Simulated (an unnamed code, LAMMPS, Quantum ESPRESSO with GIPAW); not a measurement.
# Si4Al6H4O19: which units give the 17O lines?

The model is a hydrous aluminosilicate glass of 33 atoms, Si4Al6H4O19, relaxed by DFT. Its 17O parameters were calculated by GIPAW (PBE, shifts against liquid water), field gradients by PAW.

Simulated spectrum: 17O fast MAS, 9.4 T (54.3 MHz), central transition to second order, lines broadened by 12 ppm; rigid lattice, with dipolar and J couplings and satellite transitions left out.

δ (ppm), intensity and a bar:
```
      127       0.00 
      112       0.00 
       97       0.00 
       82       0.01 
       67       0.03 #
       52       0.21 ######
       36       0.67 ####################
       21       0.97 #############################
       18       1.00 ##############################
        6       0.81 ########################
       -9       0.56 #################
      -24       0.37 ###########
      -39       0.23 #######
      -54       0.19 ######
      -69       0.11 ###
      -84       0.09 ###
     -100       0.08 ##
     -115       0.07 ##
     -130       0.08 ##
     -145       0.08 ##
     -160       0.07 ##
     -175       0.04 #
     -190       0.03 #
     -205       0.02 #
     -221       0.02 #
     -236       0.02 
     -251       0.01 
     -266       0.01 
     -281       0.01 
     -296       0.01 
     -311       0.01 
     -326       0.00 
     -341       0.00 
     -357       0.00 
     -372       0.00 
     -387       0.00 
     -401       0.00
```

Well-separated maxima, weaker and overlapping ones left out (ppm: height): 18: 1.00.

```
line  δ_iso (ppm)  span on the shift scale (ppm)  |C_Q| (MHz)   η_Q
   1         73.5                           41.6         5.72  0.34
   2         61.5                           51.0         4.37  0.78
   3         61.3                           55.8         3.61  0.47
   4         54.5                           23.8         3.46  0.47
   5         54.3                           44.1         4.20  0.28
   6         54.2                           55.6         6.63  0.76
   7         53.1                           56.6         4.87  0.06
   8         52.7                           27.3         3.82  1.00
   9         50.8                           63.3         4.67  0.27
  10         46.9                           58.0         4.48  0.39
  11         46.2                           50.2         3.13  1.00
  12         43.4                           45.7         3.25  0.72
  13         41.7                           41.6         3.03  0.83
  14         33.5                           64.2         5.25  0.22
  15         31.5                           57.2         4.13  0.61
  16         29.9                           69.2         5.22  0.25
  17         25.8                           57.9         7.66  0.98
  18         24.1                           44.8         7.94  0.86
  19         14.9                           55.5         6.97  0.65
```

Q: Sort the O atoms by their surroundings.

In the model: O on 3 (AlSiSi): line 1; O on 3 (AlAlSi): lines 2, 5; O on 3 (AlAlAl): lines 3, 4, 13; bridging Al-OH-Si: lines 6, 17; bridging Al-O-Si: lines 7, 8, 9, 10, 11, 12, 14, 15, 16; Si-OH: line 18; bridging Al-OH-Al: line 19. Some classes lie closer than the error of the calculation, or overlap, so these parameters alone don't settle every line.

```
atom       surroundings  mean bond (Å)  bridge angle (°)  δ_iso (ppm)
 O27    O on 3 (AlSiSi)          1.828                 -         73.5
 O31    O on 3 (AlAlSi)          1.804                 -         61.5
 O16    O on 3 (AlAlAl)          1.846                 -         61.3
 O20    O on 3 (AlAlAl)          1.846                 -         54.5
 O25    O on 3 (AlAlSi)          1.844                 -         54.3
 O32  bridging Al-OH-Si          1.814               125         54.2
 O18   bridging Al-O-Si          1.637               161         53.1
 O19   bridging Al-O-Si          1.687               117         52.7
 O22   bridging Al-O-Si          1.663               147         50.8
 O21   bridging Al-O-Si          1.680               146         46.9
 O26   bridging Al-O-Si          1.672               111         46.2
 O24   bridging Al-O-Si          1.678               114         43.4
 O33    O on 3 (AlAlAl)          1.856                 -         41.7
 O23   bridging Al-O-Si          1.675               163         33.5
 O17   bridging Al-O-Si          1.677               131         31.5
 O29   bridging Al-O-Si          1.663               165         29.9
 O30  bridging Al-OH-Si          1.783               123         25.8
 O15              Si-OH          1.662                 -         24.1
 O28  bridging Al-OH-Al          1.830                99         14.9
```

The shares of structural units belong to this one small cell, cooled at 20 K/ps, and are not those of a real glass. The protons were placed by hand on the quenched network, so some sit on bridging oxygens, where a real glass might have hydrolysed the bridge. In tests on four oxide crystals this set-up gave field gradients 4 to 9 % above those of a second PAW code at oxygen, and 6 % below at Al in corundum. The k mesh (2×2×2, shifted) is coarse and was not converged for this cell. The reference line of 17O has a scatter of 5.0 ppm.

Wall times in the study that this comes from, which may hold more runs than are used here (PBE, Al6Si4H4O19, 33 atoms, k-mesh 2×2×2), on shared hosts:

| program | run | cutoff | hardware | wall time |
| --- | --- | --- | --- | --- |
| unnamed code | SCF and fields at the nuclei | 420 eV | 4 threads of Arm Neoverse V1 | 11 s |

Each time is that of one step. Some steps read the files of earlier runs, which need not all be listed here.

[Logs are printed without paths, hosts, clocks, repeated set-up lines and the standing remarks that a program may print on its own settings, such as how far it seeks lower states.]

[Hosts, paths, dates, database ids (printed as entryN), source tags and the programs' standing remarks are cut or masked in the printed files.]

[Where a shifted k mesh is named, it is that of the shielding runs; field gradients and relaxations by the unnamed code can have run on the unshifted mesh.]

[This study's Quantum ESPRESSO runs used a patched development version (8.0dev).]
